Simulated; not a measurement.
# Simulated STM of Ag(110)-(2x1)-O added row, part 3 of 3

What would an STM show on Ag(110)-(2x1)-O added row at several biases?

Plane-wave DFT, LDA, built-in PAW (the session's first sound run).

So far, work function, upper face (eV): step 2 (relaxing the slab) 5.14; step 3 (images and spectra) 5.15.

## Step 4: The same run with other settings

Level of this step: plane-wave DFT, LDA, built-in PAW; Tersoff-Hamann images.

A run with a changed input: it repeats the earlier run that gave the images with kpoints.mp_grid.grid from [14, 10, 1] to [4, 3, 1]; its output block differs too.

Input file input.yaml:

```yaml
crystal:
  lattice:
    - [4.09, 0.0, 0.0]
    - [0.0, 5.7841334701, 0.0]
    - [0.0, 0.0, 22.8841334701]
  atoms:
    - { symbol: Ag, position: [0.0, 0.0, 0.3714363933] }
    - { symbol: Ag, position: [0.0, 0.5, 0.3714363933] }
    - { symbol: Ag, position: [0.5, 0.25, 0.4346257367] }
    - { symbol: Ag, position: [0.5, 0.75, 0.4346257367] }
    - { symbol: Ag, position: [0.0, 0.0, 0.4929667162] }
    - { symbol: Ag, position: [0.0, 0.5, 0.4947663336] }
    - { symbol: Ag, position: [0.5, 0.2601496032, 0.5531710908] }
    - { symbol: Ag, position: [0.5, 0.7398503968, 0.5531710908] }
    - { symbol: Ag, position: [0.0, 0.0, 0.6159453196] }
    - { symbol: O, position: [0.5, 0.0, 0.6236425363] }
kpoints:
  mp_grid: { grid: [4, 3, 1] }
hamiltonian:
  xc: lda
scf:
  occupations: { method: fermi_dirac, width: 0.05 }
  convergence: { dr2_threshold: 1.0e-09 }
  n_extra_bands: 22
efield:
  axis: 3
  dipole_correction: true
  ramp_position: 0.97
  ramp_width: 0.06
output:
  band_densities: [{ e_range: [-0.5, 0] }, { e_range: [0, 0.5] }]
  write_potential: true
  write_density: true
  volumetric_format: npy
```

Launch:

```console
$ dft run input.yaml --threads 4 --pin off --max-ram 6144MiB --backend cpu --events-out ev --progress --plain --runs-dir out
```

Numbers of over 12 decimals in the logs are rounded to 6 here.

The log of the run:

```text
[...]
Crystal: 10 atoms, lattice volume = 541.372 Å³
Basis set: ecut = 420 eV, 10535 PW (Γ)
Bands: 111, of which v1, the nominal top of the filled ones, is band 89 counted from 1 (88 counted from 0)
Symmetry: 4 space group operations
[...]
k-points: 6 of 12
[...]
SCF iter   1: F=—  HF=-67672.558332 eV  |F-HF|=—  |Δ(HF+E_count)|=         —  Δρ=9.59e-3  dr2=6.98e-1  ethr=1.77e-3  p=-0.111 e·Å  D=-3.72e-2 V/Å  ΔV_dip=0.85 eV  dr2_dipole=8.30e-2  V_vac-E_F(+/−)=5.08/4.23 eV  ⟨swp⟩=7.8  Hψ=2830  notcnv=0  defer=24
[...]
SCF iter  13: F=-67672.456664 eV  HF=-67672.456664 eV  |F-HF|=2.30e-9  |Δ(HF+E_count)|=   7.52e-9  Δρ=3.28e-7  dr2=9.81e-10  ethr=1.00e-12  p=-0.082 e·Å  D=-2.75e-2 V/Å  ΔV_dip=0.63 eV  dr2_dipole=2.48e-12  V_vac-E_F(+/−)=5.01/4.39 eV  ⟨swp⟩=16.3  Hψ=3078  notcnv=0
SCF 1 converged in 13 iterations: F = -67672.456664 eV  dr2 = 9.81e-10
[...]
SCF converged after 13 iterations
Free energy (F): -67672.456664 eV
[...]
Internal energy: -67672.407200 eV  (E = F + TS)
E sigma→0 (E₀):  -67672.431932 eV
Entropy (-TS):   -0.049464 eV (-4.946 meV/atom)
Fermi energy:    1.646998 eV
Dipole field:    D = -0.027464 V/Å  (p = -0.082167 e·Å, saw-weighted, corrected)
Work function:   Φ+ = 5.0145 eV   Φ− = 4.3860 eV
[...]
--- Band table (eV; the first three rows and the last of 6) ---
  k-point 0: bands = [... 85 lower, -0.4289, -0.2299, 1.2821, 1.3945, 1.7365, 2.9355, 3.1984, 3.6570, ... 18 higher]
  k-point 1: bands = [... 85 lower, -0.8662, -0.7392, 0.0175, 1.0168, 2.1532, 3.3916, 4.2310, 5.0478, ... 18 higher]
  k-point 2: bands = [... 85 lower, 0.0227, 0.1875, 1.6380, 1.7505, 1.7977, 2.4500, 3.8411, 3.8979, ... 18 higher]
  k-point 5: bands = [... 85 lower, 0.3020, 0.3754, 0.7506, 1.1522, 1.8689, 1.9993, 2.9915, 3.7584, ... 18 higher]
--- Band densities, each state counted as filled ---
  window                                       electrons  max residual (eV)  cut levels
  e_range: [-0.5, 0]                            1.000000             4.5e-6           0
  e_range: [0, 0.5]                             2.500000             2.8e-5           0
```

It took 15 s on 4 threads of Arm Neoverse V1, shared host; peak memory 1.4 GiB.

| quantity | this run | earlier run | difference |
| --- | --- | --- | --- |
| work function, upper face (eV) | 5.015 | 5.150 | -0.14 |
| work function, lower face (eV) | 4.386 | 4.484 | -0.098 |
| dipole along the normal (e·Å) | -0.08217 | -0.08711 | 0.0049 |
| decay constant at -0.5 V (Å⁻¹) | 1.207 | 1.346 | -0.14 |
| corrugation at -0.5 V, setpoint from 3 Å (Å) | 0.3200 | 1.107 | -0.79 |
| decay constant at +0.5 V (Å⁻¹) | 1.269 | 1.183 | 0.086 |
| corrugation at +0.5 V, setpoint from 3 Å (Å) | 1.244 | 0.7619 | 0.48 |

What moves beyond 0.01 in its unit (for the dipole 0.5 % and 5e-5 e·Å, for corrugations under 0.1 Å a tenth of their size): corrugation at -0.5 V, setpoint from 3 Å (-0.787 Å), corrugation at +0.5 V, setpoint from 3 Å (+0.482 Å), decay constant at -0.5 V (-0.139 Å⁻¹), work function, upper face (-0.136 eV) and dipole along the normal (+0.00494 e·Å), among others.

The change shows in the results, which are not taken further.

## Step 5: A changed input

Another changed input: it repeats the earlier run that gave the images with kpoints.mp_grid.grid from [14, 10, 1] to [5, 3, 1]; its output block differs too.

input.yaml, as its differences from that of step 4:

```diff
@@ -17,3 +17,3 @@
 kpoints:
-  mp_grid: { grid: [4, 3, 1] }
+  mp_grid: { grid: [5, 3, 1] }
 hamiltonian:
```

The log of the run:

```text
[...]
Crystal: 10 atoms, lattice volume = 541.372 Å³
Basis set: ecut = 420 eV, 10535 PW (Γ)
Bands: 111, of which v1, the nominal top of the filled ones, is band 89 counted from 1 (88 counted from 0)
Symmetry: 4 space group operations
[...]
k-points: 6 of 15
[...]
SCF iter   1: F=—  HF=-67672.624948 eV  |F-HF|=—  |Δ(HF+E_count)|=         —  Δρ=8.52e-3  dr2=4.56e-1  ethr=1.77e-3  p=-0.111 e·Å  D=-3.72e-2 V/Å  ΔV_dip=0.85 eV  dr2_dipole=4.01e-2  V_vac-E_F(+/−)=5.21/4.36 eV  ⟨swp⟩=7.5  Hψ=2811  notcnv=0  defer=31
[...]
SCF iter  13: F=-67672.548456 eV  HF=-67672.548456 eV  |F-HF|=1.22e-9  |Δ(HF+E_count)|=   2.20e-9  Δρ=2.78e-7  dr2=6.56e-10  ethr=1.00e-12  p=-0.091 e·Å  D=-3.03e-2 V/Å  ΔV_dip=0.69 eV  dr2_dipole=9.06e-12  V_vac-E_F(+/−)=5.24/4.54 eV  ⟨swp⟩=19.3  Hψ=3159  notcnv=0
SCF 1 converged in 13 iterations: F = -67672.548456 eV  dr2 = 6.56e-10
[...]
SCF converged after 13 iterations
Free energy (F): -67672.548456 eV
[...]
Internal energy: -67672.504206 eV  (E = F + TS)
E sigma→0 (E₀):  -67672.526331 eV
Entropy (-TS):   -0.044250 eV (-4.425 meV/atom)
Fermi energy:    1.475665 eV
Dipole field:    D = -0.030279 V/Å  (p = -0.090589 e·Å, saw-weighted, corrected)
Work function:   Φ+ = 5.2371 eV   Φ− = 4.5442 eV
[...]
--- Band table (eV; the first three rows and the last of 6) ---
  k-point 0: bands = [... 85 lower, -0.4489, -0.2462, 1.2302, 1.3254, 1.7021, 2.8956, 3.1792, 3.6538, ... 18 higher]
  k-point 1: bands = [... 85 lower, -0.9020, -0.7343, -0.0011, 0.9947, 2.1431, 3.3764, 4.2255, 4.9940, ... 18 higher]
  k-point 2: bands = [... 85 lower, -0.1120, 0.1347, 1.5044, 1.5771, 2.1700, 2.3433, 3.5181, 3.7275, ... 18 higher]
  k-point 5: bands = [... 85 lower, 0.1136, 0.2938, 0.6399, 1.3807, 1.9380, 2.5176, 2.8366, 3.5713, ... 18 higher]
--- Band densities, each state counted as filled ---
  window                                       electrons  max residual (eV)  cut levels
  e_range: [-0.5, 0]                            1.600000             3.6e-6           0
  e_range: [0, 0.5]                             1.200000             2.8e-5           0
```

The job ended after 17 s (4 threads; peak memory 1.4 GiB; 67 s of CPU time).

| quantity | this run | earlier run | difference |
| --- | --- | --- | --- |
| work function, upper face (eV) | 5.237 | 5.150 | 0.087 |
| work function, lower face (eV) | 4.544 | 4.484 | 0.060 |
| dipole along the normal (e·Å) | -0.09059 | -0.08711 | -0.0035 |
| decay constant at -0.5 V (Å⁻¹) | 1.367 | 1.346 | 0.021 |
| corrugation at -0.5 V, setpoint from 3 Å (Å) | 1.259 | 1.107 | 0.15 |
| decay constant at +0.5 V (Å⁻¹) | 1.148 | 1.183 | -0.034 |
| corrugation at +0.5 V, setpoint from 3 Å (Å) | 0.4536 | 0.7619 | -0.31 |

What moves beyond 0.01 in its unit (for the dipole 0.5 % and 5e-5 e·Å, for corrugations under 0.1 Å a tenth of their size): corrugation at +0.5 V, setpoint from 3 Å (-0.308 Å), corrugation at -0.5 V, setpoint from 3 Å (+0.152 Å), work function, upper face (+0.0869 eV), dipole along the normal (-0.00348 e·Å) and work function, lower face (+0.0603 eV), among others.

The change shows in the results, which are not taken further.

## Step 6: Summary of results

* work function: 5.15 eV
* filled states, sample bias -0.1 V, setpoint the mean density at 3 Å: corrugation 1.1 Å, highest over Ag
* filled states, sample bias -0.1 V, setpoint the mean density at 5 Å: corrugation 0.62 Å, highest over Ag
* filled states, sample bias -0.5 V, setpoint the mean density at 3 Å: corrugation 1.1 Å, highest over Ag
* filled states, sample bias -0.5 V, setpoint the mean density at 5 Å: corrugation 0.63 Å, highest over Ag
* filled states, sample bias -1 V, setpoint the mean density at 3 Å: corrugation 1.2 Å, highest over Ag
* filled states, sample bias -1 V, setpoint the mean density at 5 Å: corrugation 0.73 Å, highest over Ag
* empty states, sample bias +0.1 V, setpoint the mean density at 3 Å: corrugation 0.51 Å, highest over Ag
* empty states, sample bias +0.1 V, setpoint the mean density at 5 Å: corrugation 0.22 Å, highest over Ag
* empty states, sample bias +0.5 V, setpoint the mean density at 3 Å: corrugation 0.76 Å, highest over Ag
* empty states, sample bias +0.5 V, setpoint the mean density at 5 Å: corrugation 0.35 Å, highest over Ag
* empty states, sample bias +1 V, setpoint the mean density at 3 Å: corrugation 0.78 Å, highest over Ag
* empty states, sample bias +1 V, setpoint the mean density at 5 Å: corrugation 0.42 Å, highest over Ag

What this shows: The bright spots lie over Ag in the filled states and over Ag in the empty states, with corrugations from 0.22 to 1.2 Å. Between 3 and 5 Å the density falls as exp(−2κz) with κ from 1.16 to 1.38 Å⁻¹, so the current drops by a factor of 10 to 16 per ångström. Windows of 0.1 eV or less hold few states of the mesh, so their images are sensitive to sampling. The Tersoff-Hamann model takes an s-wave tip and leaves out forces between tip and sample. The in-plane cell was held at the value typed in, not relaxed. Spin-orbit coupling is left out, which matters for the bands of elements this heavy.

[Logs are printed without paths, hosts, clocks, repeated set-up lines and the standing remarks that a program may print on its own settings, such as how far it seeks lower states.]

[Hosts, paths, dates, database ids (printed as entryN), source tags and the programs' standing remarks are cut or masked in the printed files.]
